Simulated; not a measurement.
# B2IrRh (built on the sites of a database entry of BRh): phonons and vibrational spectra

Wanted: phonon frequencies of B2IrRh (built on the sites of a database entry of BRh) and what follows from them.

Method: DFT PBEsol, scalar-relativistic, plane waves, PAW.

The structure was built from a prototype and need not be the compound's stable phase.

**1. The structure**

Symmetry: P-6m2, No. 187, hexagonal system. Conventional cell: a = 3.369 Å, b = 3.369 Å, c = 4.086 Å, α = 90.00°, β = 90.00°, γ = 120.00°. Nearest to B lie 2 B at 2.04 Å and 3 Ir at 2.20 Å and 3 Rh at 2.20 Å. Nearest to Rh lie 6 B at 2.20 Å. Nearest to Ir lie 6 B at 2.20 Å. Farther neighbours are not listed.

Coordinates:

```cif
data_structure
_symmetry_space_group_name_H-M 'P 1'
_symmetry_Int_Tables_number 1
_cell_length_a 3.3692
_cell_length_b 3.3692
_cell_length_c 4.0862
_cell_angle_alpha 90.000
_cell_angle_beta 90.000
_cell_angle_gamma 120.000
_cell_volume 40.17
loop_
_atom_site_label
_atom_site_type_symbol
_atom_site_fract_x
_atom_site_fract_y
_atom_site_fract_z
_atom_site_occupancy
B1 B 0.00000 0.00000 0.00000 1
B2 B 0.00000 0.00000 0.50000 1
Rh3 Rh 0.66667 0.33333 0.75000 1
Ir4 Ir 0.33333 0.66667 0.25000 1
```

**2. Relaxation**

The cell and atoms are relaxed, since residual forces and stress would shift the frequencies.

Input file input.yaml:

```yaml
crystal:
  lattice:
    - [3.36922, 0.0, 0.0]
    - [-1.68461, 2.91783, 0.0]
    - [0.0, 0.0, 4.08616]
  atoms:
    - { symbol: B, position: [0.0, 0.0, 0.0] }
    - { symbol: B, position: [0.0, 0.0, 0.5] }
    - { symbol: Rh, position: [0.66666667, 0.33333333, 0.75] }
    - { symbol: Ir, position: [0.33333333, 0.66666667, 0.25] }
kpoints:
  mp_grid: { grid: [15, 15, 10] }
hamiltonian:
  xc: pbesol
scf:
  occupations: { method: gaussian, width: 0.1 }
output:
  forces: true
  stress: true
  eigenvalues: true
relax:
  adjacent_minimum: "off"
  f_tol: 0.005
  max_steps: 80
  cell: { stress_tol: 0.05 }
```

Run with:

```sh
> dft run input.yaml --threads 8 --pin off --max-ram 14336MiB --backend cpu --events-out ev --progress --plain --runs-dir out
```

Numbers of over 12 decimals in the logs are rounded to 6 here.

The program printed:

```text
Engine: dft, x86_64-unknown-linux-gnu
Pseudopotentials: kind: paw
Pseudopotential: B, paw, valence charge 3, recommended cutoff 420 eV (normal), B.paw
Pseudopotential: Rh, paw, valence charge 17, recommended cutoff 420 eV (normal), Rh.paw
Pseudopotential: Ir, paw, valence charge 17, recommended cutoff 420 eV (normal), Ir.paw
Functional definition: PBEsol
  exchange = pbesol_x
  correlation = pbesol_c
Crystal: 4 atoms, lattice volume = 40.170 Å³
Basis set: ecut = 420 eV, 793 PW (Γ), exchange–correlation on 48×48×60 points (8 copies of the dense FFT grid, shifted against one another)
Bands: 24, of which v1, the nominal top of the filled ones, is band 20 counted from 1 (19 counted from 0)
Symmetry: 12 space group operations
Space group: P-6m2 (ITA 187), of the structure as read, at distance tolerance 3.4e-5 Å
k-points: 162 of 2250 (time reversal used)
Non-local potential: B, projectors of the file, l = 0: 2, l = 1: 2, l = 2: 1
Non-local potential: Rh, projectors of the file, l = 0: 3, l = 1: 2, l = 2: 2, l = 3: 1
Non-local potential: Ir, projectors of the file, l = 0: 3, l = 1: 2, l = 2: 2, l = 3: 1
PAW form: soft (Blöchl's): semilocal exchange-correlation on the pseudo side does not see the compensation charge
PAW frozen core: B, regenerated for the run's functional, and the local potential with it (the file was generated under x = pbe(κ = 0.804, μ = 0.219515), c = pbe(β = 0.066725))
PAW frozen core: Rh, regenerated for the run's functional, and the local potential with it (the file was generated under x = pbe(κ = 0.804, μ = 0.219515), c = pbe(β = 0.066725))
PAW frozen core: Ir, regenerated for the run's functional, and the local potential with it (the file was generated under x = pbe(κ = 0.804, μ = 0.219515), c = pbe(β = 0.066725))
PAW one-centre angular grid: B, 110 points (default); XC on 64 Gauss nodes
PAW one-centre angular grid: Rh, 590 points (default); XC on 64 Gauss nodes
PAW one-centre angular grid: Ir, 590 points (default); XC on 64 Gauss nodes
Initial density: superposition of atomic densities (neutral atoms: chi_scale 0, normalization atom), corrected by the library's trained network
Initial wavefunctions: pseudopotential atomic-orbital guess
Functional: x = pbesol(κ = 0.804, μ = 0.123457), c = pbesol(β = 0.046)
SCF iter   1: F=—  HF=-18444.443265 eV  |F-HF|=—  |Δ(HF+E_count)|=         —  Δρ=9.04e-3  dr2=3.90e-2  ethr=1.77e-3  ⟨swp⟩=5.5  Hψ=15514  notcnv=0
preconditioner: auto → Kerker (q_TF=auto, 2.726 Å⁻¹)  [metal: Δε(μ)=0.046 eV  Ē_g=8.041 eV  σ=0.100 eV  W_gap=0.25  n_scr=20 (ndim 8)  ℏωp=28.7 eV  f_vac=0.000  D(μ)=0.50/eV (n_scr^D=0)]
SCF iter   2: F=—  HF=-18444.437254 eV  |F-HF|=—  |Δ(HF+E_count)|=   6.01e-3  Δρ=4.97e-3  dr2=1.26e-2  ethr=9.76e-5  ⟨swp⟩=1.0  Hψ=5187  notcnv=0
SCF iter   3: F=—  HF=-18444.433819 eV  |F-HF|=—  |Δ(HF+E_count)|=   3.43e-3  Δρ=7.08e-4  dr2=3.43e-4  ethr=3.15e-5  ⟨swp⟩=2.0  Hψ=5351  notcnv=0
SCF iter   4: F=—  HF=-18444.433706 eV  |F-HF|=—  |Δ(HF+E_count)|=   1.14e-4  Δρ=1.83e-4  dr2=1.64e-5  ethr=8.57e-7  ⟨swp⟩=2.0  Hψ=5666  notcnv=0
SCF iter   5: F=—  HF=-18444.433714 eV  |F-HF|=—  |Δ(HF+E_count)|=   8.04e-6  Δρ=4.65e-5  dr2=1.19e-6  ethr=4.11e-8  ⟨swp⟩=2.2  Hψ=5535  notcnv=0
SCF iter   6: F=-18444.433713 eV  HF=-18444.433713 eV  |F-HF|=1.52e-8  |Δ(HF+E_count)|=   1.99e-7  Δρ=8.87e-6  dr2=3.65e-8  ethr=2.50e-10  ⟨swp⟩=6.0  Hψ=16342  notcnv=0
SCF 1 converged in 6 iterations: F = -18444.433713 eV  dr2 = 3.65e-8
  greatest PAW one-centre occupation: 1.000 electrons in one spin orbital (limit 2), on the Ir atom at site 3 (counted from 0), in its partial waves of l = 0
relax step   1: F+E_penalty+E_count = -18444.43371336 eV  Δ(F+E_penalty+E_count) = +0.000e0 eV  max|allowed force component| = 3.489e-1 eV/Å  Δτ_max = 0.0000 Å  P = +4.217 GPa  Ω = 40.170 Å³  (6 SCF iters, dr2 threshold 1.00e-7 eV, accepted)
Crystal: 4 atoms, lattice volume = 40.723 Å³
Initial density: handed on by an earlier stage of this run
Initial wavefunctions: those handed on with the density
iter 1 solved again at ethr=1.82e-5 eV; its pass at ethr=3.10e-3 eV (dr2=7.29e-3 eV) is discarded
SCF iter   1: F=—  HF=-18444.451144 eV  |F-HF|=—  |Δ(HF+E_count)|=         —  Δρ=3.60e-3  dr2=7.57e-3  ethr=1.82e-5  ⟨swp⟩=2.0  Hψ=19823  notcnv=0
preconditioner: auto → Kerker (q_TF=auto, 2.720 Å⁻¹)  [metal: Δε(μ)=0.048 eV  Ē_g=7.909 eV  σ=0.100 eV  W_gap=0.26  n_scr=20 (ndim 8)  ℏωp=28.5 eV  f_vac=0.000  D(μ)=0.53/eV (n_scr^D=0)]
SCF iter   2: F=—  HF=-18444.449968 eV  |F-HF|=—  |Δ(HF+E_count)|=   1.18e-3  Δρ=1.83e-3  dr2=2.00e-3  ethr=1.82e-5  ⟨swp⟩=1.0  Hψ=3888  notcnv=0
SCF iter   3: F=—  HF=-18444.449445 eV  |F-HF|=—  |Δ(HF+E_count)|=   5.23e-4  Δρ=3.29e-4  dr2=6.75e-5  ethr=5.00e-6  ⟨swp⟩=2.1  Hψ=5104  notcnv=0
SCF iter   4: F=—  HF=-18444.449429 eV  |F-HF|=—  |Δ(HF+E_count)|=   1.57e-5  Δρ=6.77e-5  dr2=1.73e-6  ethr=1.69e-7  ⟨swp⟩=2.0  Hψ=5361  notcnv=0
iter 5 did not close the SCF: its close was put off for the readings that it lacked (scf_convergence_deferred on its scf_iter line)
SCF iter   5: F=-18444.449429 eV  HF=-18444.449429 eV  |F-HF|=2.97e-8  |Δ(HF+E_count)|=   2.19e-7  Δρ=1.76e-5  dr2=1.07e-7  ethr=4.33e-9  ⟨swp⟩=2.0  Hψ=5630  notcnv=0
SCF iter   6: F=-18444.449429 eV  HF=-18444.449429 eV  |F-HF|=3.37e-9  |Δ(HF+E_count)|=   7.19e-9  Δρ=4.58e-6  dr2=7.50e-9  ethr=2.68e-10  ⟨swp⟩=1.8  Hψ=12409  notcnv=0
SCF 2 converged in 6 iterations: F = -18444.449429 eV  dr2 = 7.50e-9
relax step   2: F+E_penalty+E_count = -18444.44942905 eV  Δ(F+E_penalty+E_count) = -1.572e-2 eV  max|allowed force component| = 2.453e-1 eV/Å  Δτ_max = 0.0080 Å  P = -0.555 GPa  Ω = 40.723 Å³  energy of the carried Pulay correction = -5.459e-4 eV  (6 SCF iters, dr2 threshold 4.00e-7 eV, accepted)
Crystal: 4 atoms, lattice volume = 40.648 Å³
iter 1 solved again at ethr=5.61e-6 eV; its pass at ethr=3.10e-3 eV (dr2=2.25e-3 eV) is discarded
SCF iter   1: F=—  HF=-18444.456408 eV  |F-HF|=—  |Δ(HF+E_count)|=         —  Δρ=2.56e-3  dr2=2.01e-3  ethr=5.61e-6  ⟨swp⟩=2.0  Hψ=22908  notcnv=0
preconditioner: auto → Kerker (q_TF=auto, 2.721 Å⁻¹)  [metal: Δε(μ)=0.020 eV  Ē_g=7.906 eV  σ=0.100 eV  W_gap=0.11  n_scr=20 (ndim 8)  ℏωp=28.5 eV  f_vac=0.000  D(μ)=0.48/eV (n_scr^D=0)]
SCF iter   2: F=—  HF=-18444.455971 eV  |F-HF|=—  |Δ(HF+E_count)|=   4.36e-4  Δρ=1.39e-3  dr2=6.86e-4  ethr=5.02e-6  ⟨swp⟩=1.0  Hψ=3888  notcnv=0
SCF iter   3: F=—  HF=-18444.455735 eV  |F-HF|=—  |Δ(HF+E_count)|=   2.36e-4  Δρ=1.94e-4  dr2=2.87e-5  ethr=1.72e-6  ⟨swp⟩=2.0  Hψ=5560  notcnv=0
SCF iter   4: F=—  HF=-18444.455732 eV  |F-HF|=—  |Δ(HF+E_count)|=   3.11e-6  Δρ=3.83e-5  dr2=7.51e-7  ethr=7.18e-8  ⟨swp⟩=2.0  Hψ=5532  notcnv=0
iter 5 did not close the SCF: its close was put off for the readings that it lacked (scf_convergence_deferred on its scf_iter line)
SCF iter   5: F=-18444.455731 eV  HF=-18444.455731 eV  |F-HF|=2.23e-8  |Δ(HF+E_count)|=   1.81e-7  Δρ=8.43e-6  dr2=3.70e-8  ethr=1.88e-9  ⟨swp⟩=2.0  Hψ=5704  notcnv=0
SCF iter   6: F=-18444.455731 eV  HF=-18444.455731 eV  |F-HF|=1.40e-9  |Δ(HF+E_count)|=   6.34e-9  Δρ=2.17e-6  dr2=2.55e-9  ethr=9.25e-11  ⟨swp⟩=1.9  Hψ=11614  notcnv=0
SCF 3 converged in 6 iterations: F = -18444.455731 eV  dr2 = 2.55e-9
relax step   3: F+E_penalty+E_count = -18444.45573134 eV  Δ(F+E_penalty+E_count) = -6.302e-3 eV  max|allowed force component| = 4.887e-2 eV/Å  Δτ_max = 0.0123 Å  P = -0.248 GPa  Ω = 40.648 Å³  energy of the carried Pulay correction = -4.730e-4 eV  (6 SCF iters, dr2 threshold 4.00e-7 eV, accepted)
[...]
relax step   4: F+E_penalty+E_count = -18444.45592162 eV  Δ(F+E_penalty+E_count) = -1.903e-4 eV  max|allowed force component| = 5.661e-3 eV/Å  Δτ_max = 0.0027 Å  P = -0.004 GPa  Ω = 40.621 Å³  energy of the carried Pulay correction = -4.460e-4 eV  (6 SCF iters, dr2 threshold 1.57e-7 eV, accepted)
[...]
relax step   5: F+E_penalty+E_count = -18444.45592660 eV  Δ(F+E_penalty+E_count) = -4.980e-6 eV  max|allowed force component| = 1.204e-4 eV/Å  Δτ_max = 0.0005 Å  P = -0.001 GPa  Ω = 40.624 Å³  energy of the carried Pulay correction = -4.494e-4 eV  (6 SCF iters, dr2 threshold 7.29e-9 eV, accepted)
Basis set: ecut = 420 eV, 793 PW (Γ), exchange–correlation on 48×48×54 points (8 copies of the dense FFT grid, shifted against one another)
Initial wavefunctions: pseudopotential atomic-orbital guess (no wavefunctions were taken with the density)
iter 1 solved again at ethr=8.89e-8 eV; its pass at ethr=3.10e-3 eV (dr2=3.55e-5 eV) is discarded
SCF iter   1: F=—  HF=-18444.456541 eV  |F-HF|=—  |Δ(HF+E_count)|=         —  Δρ=2.70e-4  dr2=8.31e-7  ethr=8.89e-8  ⟨swp⟩=3.3  Hψ=25388  notcnv=0
preconditioner: auto → Kerker (q_TF=auto, 2.721 Å⁻¹)  [metal: Δε(μ)=0.016 eV  Ē_g=7.912 eV  σ=0.100 eV  W_gap=0.09  n_scr=20 (ndim 8)  ℏωp=28.5 eV  f_vac=0.000  D(μ)=0.49/eV (n_scr^D=0)]
SCF iter   2: F=—  HF=-18444.456552 eV  |F-HF|=—  |Δ(HF+E_count)|=   1.11e-5  Δρ=1.37e-4  dr2=2.09e-7  ethr=2.08e-9  ⟨swp⟩=2.0  Hψ=4887  notcnv=0
SCF iter   3: F=—  HF=-18444.456556 eV  |F-HF|=—  |Δ(HF+E_count)|=   3.75e-6  Δρ=3.15e-6  dr2=5.24e-10  ethr=5.22e-10  ⟨swp⟩=1.0  Hψ=3888  notcnv=0
iter 4 did not close the SCF: its close was put off for the readings that it lacked (scf_convergence_deferred on its scf_iter line)
SCF iter   4: F=-18444.456556 eV  HF=-18444.456556 eV  |F-HF|=7.28e-12  |Δ(HF+E_count)|=   1.23e-9  Δρ=4.12e-7  dr2=2.55e-11  ethr=1.31e-12  ⟨swp⟩=2.0  Hψ=7141  notcnv=0
iter 5 did not close the SCF: its close was put off for the readings that it lacked (scf_convergence_deferred on its scf_iter line)
SCF iter   5: F=-18444.456556 eV  HF=-18444.456556 eV  |F-HF|=7.28e-12  |Δ(HF+E_count)|=    0.00e0  Δρ=8.94e-8  dr2=1.22e-12  ethr=1.00e-12  ⟨swp⟩=1.0  Hψ=3888  notcnv=0
iter 6 did not close the SCF: its close was put off for the readings that it lacked (scf_convergence_deferred on its scf_iter line)
SCF iter   6: F=-18444.456556 eV  HF=-18444.456556 eV  |F-HF|=0.00e0  |Δ(HF+E_count)|=    0.00e0  Δρ=1.81e-8  dr2=1.14e-13  ethr=1.00e-12  ⟨swp⟩=1.0  Hψ=3888  notcnv=0
iter 7 did not close the SCF: its close was put off for the readings that it lacked (scf_convergence_deferred on its scf_iter line)
SCF iter   7: F=-18444.456556 eV  HF=-18444.456556 eV  |F-HF|=0.00e0  |Δ(HF+E_count)|=    0.00e0  Δρ=4.74e-9  dr2=1.31e-14  ethr=1.00e-12  ⟨swp⟩=1.0  Hψ=3888  notcnv=0
SCF iter   8: F=-18444.456556 eV  HF=-18444.456556 eV  |F-HF|=7.28e-12  |Δ(HF+E_count)|=  3.64e-12  Δρ=1.50e-9  dr2=6.99e-16  ethr=1.00e-12  ⟨swp⟩=1.2  Hψ=8487  notcnv=0
SCF 6 converged in 8 iterations: F = -18444.456556 eV  dr2 = 6.99e-16
relax step   6: F+E_penalty+E_count = -18444.45655622 eV  Δ(F+E_penalty+E_count) = -6.296e-4 eV  max|allowed force component| = 2.791e-4 eV/Å  Δτ_max = 0.0000 Å  P = +0.004 GPa  Ω = 40.624 Å³  stress off target by 3.35e-2 GPa  SCF on the basis re-selected at this cell (its energy is not comparable with the rows above)  (8 SCF iters)
basis re-selected at this cell: Δ(F+E_penalty+E_count) = -6.296e-4 eV, ΔP = +0.005 GPa vs the last step (what re-selecting the basis moved, of the pressure what is left beyond the Pulay correction that the steps carried, after the strain that the cell walked since its last selection, with what the two solves' SCF thresholds leave and, on support functions, any second-order correction that the steps lacked; it is no measure of the basis error at this ecutwfc). The dense FFT grid was sized anew with the basis: this SCF ran on 24×24×27 points, the steps before it on 24×24×30, so part of this shift can come from that change (see relax.cell in the input reference). [rest of the remark cut]
SCF converged after 8 iterations
Free energy (F): -18444.456556 eV
Harris-Foulkes:  -18444.456556 eV  (|F-HF|=7.28e-12)
Internal energy: -18444.454131 eV  (E = F + TS)
E sigma→0 (E₀):  -18444.455344 eV
Entropy (-TS):   -0.002425 eV (-0.606 meV/atom)
Fermi energy:    20.584949 eV
--- Per-component energies (eV) ---
  E_band       = -221.696477
  E_kinetic    = 1298.163642
  E_local      = -3160.836519  (includes V_loc(G=0)·N_el)
  E_nonlocal   = 455.764915
  E_hartree    = 1177.490748
  E_xc         = -553.099134
  E_vxc        = -656.586448  (∫ρ·V_xc dr)
  E_paw        = -12764.512517  (= ΣΔE_a)
  E_vpaw       = -513.184430  (= ΣTr[D̂ρ^β])
  E_aug_tail   = 0.000867  (compensation charges beyond the density's cutoff)
  E_ewald      = -4897.997040
  E_core_change = 0.570906  (= ΣΔE_core)
  E_smearing   = -0.002425  (= −TS)
  E_closure    = 0.000000  (closes the sum)
  Σ components = -18444.456556   (vs F -18444.456556, Δ=0.00e0)
--- Forces (eV/Å), atoms counted from 1 ---
  atom   1  B     -0.00000000    -0.00000000    -0.00027908
  atom   2  B     -0.00000000    -0.00000000     0.00027908
  atom   3  Rh    -0.00000000    -0.00000000     0.00000000
  atom   4  Ir     0.00000000     0.00000000     0.00000000
  max |Σ_I F_I| component: 1.02e-16 eV/Å
--- Stress (GPa, compression-positive) ---
        0.023058      -0.000000      -0.000000
       -0.000000       0.023058      -0.000000
       -0.000000      -0.000000      -0.033546
  P = ⅓ Tr σ = 0.0042 GPa (0.042 kbar)
--- Band table (eV; the first three rows and the last of 162) ---
  k-point 0: bands = [... 16 lower, 17.0197, 17.6098, 17.6098, 18.1380, 20.2541, 26.0752, 26.5969, 26.5969]
  k-point 1: bands = [... 16 lower, 16.7526, 18.1225, 18.1689, 18.1689, 20.6147, 25.9847, 26.5246, 26.5246]
  k-point 2: bands = [... 16 lower, 16.9718, 18.0614, 18.8557, 18.8557, 21.5092, 25.7627, 25.9891, 25.9891]
  k-point 161: bands = [... 16 lower, 18.0669, 18.1271, 18.3592, 18.5252, 21.6721, 21.9075, 21.9959, 23.8079]
--- Relaxed structure (5 steps of the walk, 5 accepted, 1 SCFs on fresh bases) ---
  F+E_penalty+E_count = -18444.45655622 eV   max|allowed force component| = 2.791e-4 eV/Å   (the final SCF, on the basis selected at the relaxed cell)
  cell:  # Å, volume = 40.6244 Å³
    - [3.410967, 0, 0.0]
    - [-1.705483, 2.953984, 0.0]
    - [0.0, 0.0, 4.031819]
  atoms:
    - { symbol: B, position: [0, 0, 0.00574189] }
    - { symbol: B, position: [0, 0, 0.494258] }
    - { symbol: Rh, position: [0.666667, 0.333333, 0.750000] }
    - { symbol: Ir, position: [0.333333, 0.666667, 0.250000] }
```

Elapsed: 9.4 s, on 8 threads of AMD EPYC 7B13 (Zen 3), shared host; peak memory 0.65 GiB; 67 s of CPU time.

The steps of the relaxation:

```tsv
step	energy less that of the first step (eV)	largest force component (eV/Å)	pressure (GPa)	volume (Å³)
1	0.0000	0.3489	4.22	40.17
2	-0.0157	0.2453	-0.56	40.72
3	-0.0220	0.0489	-0.25	40.65
4	-0.0222	0.0057	0.00	40.62
5	-0.0222	0.0001	0.00	40.62
6*	-0.0228	0.0003	0.00	40.62
```

Relaxation steps marked * repeat the geometry before them on a plane-wave basis chosen anew for their cell, so energy and pressure can jump there.

Forces are held to the 12 operations that the run works with; a distortion that breaks them can't arise in this run.

```tsv
conventional cell, symmetrised	before	after	change
a (Å)	3.369	3.411	+1.2 %
b (Å)	3.369	3.411	+1.2 %
c (Å)	4.086	4.032	-1.3 %
volume (Å³/atom)	10.04	10.16	+1.1 %
```

The atoms that moved most (Å, as changes of fractional coordinates times the final cell):

```tsv
atom	dx	dy	dz	length
B2	0.000	0.000	-0.023	0.023
B1	0.000	0.000	0.023	0.023
```

Final coordinates:

```cif
data_structure
_symmetry_space_group_name_H-M 'P 1'
_symmetry_Int_Tables_number 1
_cell_length_a 3.4110
_cell_length_b 3.4110
_cell_length_c 4.0318
_cell_angle_alpha 90.000
_cell_angle_beta 90.000
_cell_angle_gamma 120.000
_cell_volume 40.62
loop_
_atom_site_label
_atom_site_type_symbol
_atom_site_fract_x
_atom_site_fract_y
_atom_site_fract_z
_atom_site_occupancy
B1 B 0.00000 0.00000 0.00574 1
B2 B 0.00000 0.00000 0.49426 1
Rh3 Rh 0.66667 0.33333 0.75000 1
Ir4 Ir 0.33333 0.66667 0.25000 1
```

This step gave:

- pressure: 0.004190 GPa
- volume per atom: 10.16 Å³
- gap on the k-mesh: 0 eV

In this step the volume went from 10.04 to 10.16 Å³/atom.

**3. Relaxing to small forces for the phonons**

Phonons need a cell at rest on their own settings, so the relaxation is repeated with tight tolerances on forces and stress on the k mesh and occupations of the first response run.

Input file input.yaml:

```yaml
crystal:
  lattice:
    - [3.4109667195, 0.0, 0.0]
    - [-1.7054833598, 2.9539838306, 0.0]
    - [0.0, 0.0, 4.0318187489]
  atoms:
    - { symbol: B, position: [0.0, 0.0, 0.005741887] }
    - { symbol: B, position: [0.0, 0.0, 0.494258113] }
    - { symbol: Rh, position: [0.6666666667, 0.3333333333, 0.75] }
    - { symbol: Ir, position: [0.3333333333, 0.6666666667, 0.25] }
kpoints:
  mp_grid: { grid: [15, 15, 12] }
hamiltonian:
  xc: pbesol
scf:
  occupations: { method: methfessel_paxton, width: 0.2 }
output:
  forces: true
  stress: true
  eigenvalues: true
relax:
  adjacent_minimum: "off"
  f_tol: 0.001
  max_steps: 60
  cell: { stress_tol: 0.01 }
```

The program printed:

```text
[...]
Crystal: 4 atoms, lattice volume = 40.624 Å³
Basis set: ecut = 420 eV, 793 PW (Γ), exchange–correlation on 48×48×54 points (8 copies of the dense FFT grid, shifted against one another)
Bands: 24, of which v1, the nominal top of the filled ones, is band 20 counted from 1 (19 counted from 0)
Symmetry: 12 space group operations
[...]
k-points: 189 of 2700 (time reversal used)
[...]
--- Relaxed structure (4 steps of the walk, 4 accepted, 2 SCFs on fresh bases) ---
[...]
cell:  # Å, volume = 40.6297 Å³
    - [3.411173, 2.886920180045831e-11, 0]
    - [-1.705586, 2.954162, 0]
    - [0, 0, 4.031860]
  atoms:
    - { symbol: B, position: [0, 0, 0.0057126] }
    - { symbol: B, position: [0, 0, 0.494287] }
    - { symbol: Rh, position: [0.666667, 0.333333, 0.75] }
    - { symbol: Ir, position: [0.333333, 0.666667, 0.25] }
[key lines of the parts left out:]
SCF converged after 4 iterations
Free energy (F): -18444.452933 eV
Fermi energy:    20.574691 eV
P = ⅓ Tr σ = -0.0003 GPa (-0.003 kbar)
```

It took 9.3 s on 8 threads; peak memory 0.67 GiB; 66 s of CPU time.

Little changed from the start: no atom moved by 0.005 Å and no cell edge by 0.1 %.

This step gave:

```yaml
pressure: -3.47e-4 GPa
```

The largest force component left is 0.58 meV/Å and the pressure is 0.000 GPa, within the tolerances set. The cell now holds 10.16 Å³/atom.

(Continued in part 2 of 2.)

[Logs are printed without paths, hosts, clocks, repeated set-up lines and the standing remarks that a program may print on its own settings, such as how far it seeks lower states.]

[Hosts, paths, dates, database ids (printed as entryN), source tags and the programs' standing remarks are cut or masked in the printed files.]
